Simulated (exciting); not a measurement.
# Core excitons at the Na K edge of NaCl

Wanted: the near-edge spectrum and the bound core excitons at the Na K edge of NaCl.

Method: X-ray absorption, core-level Bethe-Salpeter equation, exchange and statically screened direct term, Tamm-Dancoff, all-electron LAPW+lo PBEsol, in exciting sodium.

The database entry behind the starting cell differs from later determinations by our own check (an axis about 0.4 % short against later determinations), so it need not match the best structure at ambient conditions.

## 1. Set-up

Symmetry: Fm-3m, No. 225, cubic system. Conventional cell: a = 5.620 Å, b = 5.620 Å, c = 5.620 Å, α = 90.00°, β = 90.00°, γ = 90.00°. Nearest to Cl lie 6 Na at 2.81 Å. Nearest to Na lie 6 Cl at 2.81 Å. Farther neighbours and most contacts between anions are not listed.

Structure file:

```
Cl Na
1.0
     0.00000    2.81000    2.81000
     2.81000    0.00000    2.81000
     2.81000    2.81000    0.00000
Cl Na
1 1
Direct
  0.50000 0.50000 0.50000
  0.00000 0.00000 0.00000
```

Differences between curves are given as r.m.s. difference over r.m.s. height.

## 2. The self-consistent potential

The species files are the program's own, with muffin-tin radii set in the input.

The input, input.xml:

```
<input>
  <title>NaCl</title>
  <structure speciespath="." autormt="false" epslat="1.0e-5">
    <crystal>
      <basevect>0.0000000000 5.3101304092 5.3101304092</basevect>
      <basevect>5.3101304092 0.0000000000 5.3101304092</basevect>
      <basevect>5.3101304092 5.3101304092 0.0000000000</basevect>
    </crystal>
    <species speciesfile="Cl.xml" rmt="2.300">
      <atom coord="0.5000000000 0.5000000000 0.5000000000"/>
    </species>
    <species speciesfile="Na.xml" rmt="2.300">
      <atom coord="0.0000000000 0.0000000000 0.0000000000"/>
    </species>
  </structure>
  <groundstate do="fromscratch" xctype="GGA_PBE_SOL" ngridk="4 4 4" rgkmax="7" gmaxvr="14" nempty="8" swidth="0.001" maxscl="100" epsengy="1e-5"/>
</input>
```

Launch:

```bash
> OMP_NUM_THREADS=1 mpirun -n 4 exciting
```

The log of the run:

```text
EXCITING SODIUM started
********************************************************************************
* Ground-state run starting from atomic densities                              *
********************************************************************************
+ Starting initialization                                                      +
 Lattice vectors (cartesian) :
      0.0000000000      5.3101304092      5.3101304092
      5.3101304092      0.0000000000      5.3101304092
      5.3101304092      5.3101304092      0.0000000000
 Reciprocal lattice vectors (cartesian) :
     -0.5916225048      0.5916225048      0.5916225048
      0.5916225048     -0.5916225048      0.5916225048
      0.5916225048      0.5916225048     -0.5916225048
 Unit cell volume                           :     299.4646447269
 Brillouin zone volume                      :       0.8283121825
 Species :    1 (Cl)
     parameters loaded from                 :    Cl.xml
     name                                   :    chlorine
     nuclear charge                         :     -17.00000000
     electronic charge                      :      17.00000000
     atomic mass                            :   64626.31859000
     muffin-tin radius                      :       2.30000000
     # of radial points in muffin-tin       :     300
     atomic positions (lattice) :
       1 :   0.00000000  0.00000000  0.00000000
 Species :    2 (Na)
     parameters loaded from                 :    Na.xml
     name                                   :    sodium
     nuclear charge                         :     -11.00000000
     electronic charge                      :      11.00000000
     atomic mass                            :   41907.78700000
     muffin-tin radius                      :       2.30000000
     # of radial points in muffin-tin       :     300
     atomic positions (lattice) :
       1 :   0.50000000  0.50000000  0.50000000
 Total number of atoms per unit cell        :       2
 Spin treatment                             :    spin-unpolarised
 Number of Bravais lattice symmetries       :      48
 Number of crystal symmetries               :      48
 k-point grid                               :       4    4    4
 Total number of k-points                   :       8
 k-point set is reduced with crystal symmetries
 R^MT_min * |G+k|_max (rgkmax)              :       7.00000000
 Species with R^MT_min                      :       1 (Cl)
 Maximum |G+k| for APW functions            :       3.04347826
 Maximum |G| for potential and density      :      14.00000000
 G-vector grid sizes                        :      36    36    36
 Total number of G-vectors                  :   13803
 Maximum angular momentum used for
     APW functions                          :       8
     computing H and O matrix elements      :       8
     potential and density                  :       8
     inner part of muffin-tin               :       2
 Total nuclear charge                       :     -28.00000000
 Total electronic charge                    :      28.00000000
 Total core charge                          :      12.00000000
 Total valence charge                       :      16.00000000
 Number of empty states                     :       8
 Total number of valence states             :      17
 Maximum Hamiltonian size                   :     162
 Maximum number of plane-waves              :     150
 Total number of local-orbitals             :      12
 Exchange-correlation type                  :      22
     PBEsol, Phys. Rev. Lett. 100, 136406 (2008)
     Generalised gradient approximation (GGA)
 Smearing scheme                            :    Gaussian
 Smearing width                             :       0.00100000
 Using multisecant Broyden potential mixing
+ Ending initialization                                                        +
********************************************************************************
* Groundstate module started                                                   *
********************************************************************************
 Output level for this task is set to normal
+ Self-consistent loop started                                                 +
 Density and potential initialised from atomic data
+ SCF iteration number :    1                                                  +
 Total energy                               :      -624.49678872
 _______________________________________________________________
 Fermi energy                               :         0.01955488
 Kinetic energy                             :       624.55374545
 Coulomb energy                             :     -1207.46170904
 Exchange energy                            :       -40.35208668
 Correlation energy                         :        -1.23673844
 DOS at Fermi energy (states/Ha/cell)       :         0.00000000
 Electron charges :
     core                                   :        12.00000000
     core leakage                           :         0.00000741
     valence                                :        16.00000000
     interstitial                           :         1.84707416
     charge in muffin-tin spheres :
                  atom     1    Cl          :        16.09196664
                  atom     2    Na          :        10.06095919
     total charge in muffin-tins            :        26.15292584
     total charge                           :        28.00000000
 Estimated fundamental gap                  :         0.20430323
        valence-band maximum at    1      0.0000  0.0000  0.0000
     conduction-band minimum at    1      0.0000  0.0000  0.0000
[... further iterations ...]
| Convergence targets achieved. Performing final SCF iteration                 +
 Total energy                               :      -622.99403137
 _______________________________________________________________
 Fermi energy                               :         0.04068949
 Kinetic energy                             :       625.22004689
 Coulomb energy                             :     -1206.70854307
 Exchange energy                            :       -40.26954771
 Correlation energy                         :        -1.23598748
 DOS at Fermi energy (states/Ha/cell)       :         0.00000000
 Electron charges :
     core                                   :        12.00000000
     core leakage                           :         0.00000752
     valence                                :        16.00000000
     interstitial                           :         1.96916064
     charge in muffin-tin spheres :
                  atom     1    Cl          :        15.94750339
                  atom     2    Na          :        10.08333598
     total charge in muffin-tins            :        26.03083936
     total charge                           :        28.00000000
 Estimated fundamental gap                  :         0.18436633
        valence-band maximum at    1      0.0000  0.0000  0.0000
     conduction-band minimum at    1      0.0000  0.0000  0.0000
+ Self-consistent loop stopped                                                 +
 STATE.OUT is written
********************************************************************************
* Groundstate module stopped                                                   *
********************************************************************************
 Total time spent (seconds)                 :        11.32
- CAUTION! Warnings have been written in file WARNING.OUT !                    -
| EXCITING SODIUM stopped                                                      =
```

Wall time 12 s (4 MPI ranks of Arm Neoverse V1, shared host).

The warnings file holds hints only, no warning.

The mesh shows a gap of 5.02 eV. Core levels (Dirac, from the valence top):

```csv
atom,level,energy (eV)
Cl,1s1/2,-2737.4
Cl,2s1/2,-243.1
Cl,2p1/2,-183.4
Cl,2p3/2,-181.7
Na,1s1/2,-1022.9
```

## 3. A richer basis for the empty states

Each species file gets more local orbitals, built from u and its energy derivative at 0.15 Ha and u at 0.9 Ha.

input.xml is that of step 2.

The input, SPECIES.xml, added lines:

```
<lo l="L">  <!-- L = 0, 1, 2 -->
  <wf matchingOrder="0" trialEnergy="0.1500" searchE="false"/>
  <wf matchingOrder="1" trialEnergy="0.1500" searchE="false"/>
  <wf matchingOrder="0" trialEnergy="0.9000" searchE="false"/>
</lo>
```

Launch:

```bash
> OMP_NUM_THREADS=1 mpirun -n 4 exciting
```

The log of the run:

```text
EXCITING SODIUM started
********************************************************************************
* Ground-state run starting from atomic densities                              *
********************************************************************************
+ Starting initialization                                                      +
[... lattice and species ...]
 Spin treatment                             :    spin-unpolarised
 Number of Bravais lattice symmetries       :      48
[...]
+ Self-consistent loop stopped                                                 +
 STATE.OUT is written
********************************************************************************
* Groundstate module stopped                                                   *
********************************************************************************
 Total time spent (seconds)                 :        11.87
- CAUTION! Warnings have been written in file WARNING.OUT !                    -
| EXCITING SODIUM stopped                                                      =
[key lines of the parts left out:]
Total energy                               :      -622.99458003
Fermi energy                               :         0.04095949
```

Wall time 14 s (4 MPI ranks).

Against the first ground state the total energy moves by -7 meV an atom and the gap by -0.04 eV.

[end of part 1 of 3]

[Banner, clock and machine lines of the logs are left out without a mark of their own.]

[Logs are printed without paths, hosts, clocks, repeated set-up lines and the standing remarks that a program may print on its own settings, such as how far it seeks lower states.]

[Hosts, paths, dates, database ids (printed as entryN), source tags and the programs' standing remarks are cut or masked in the printed files.]
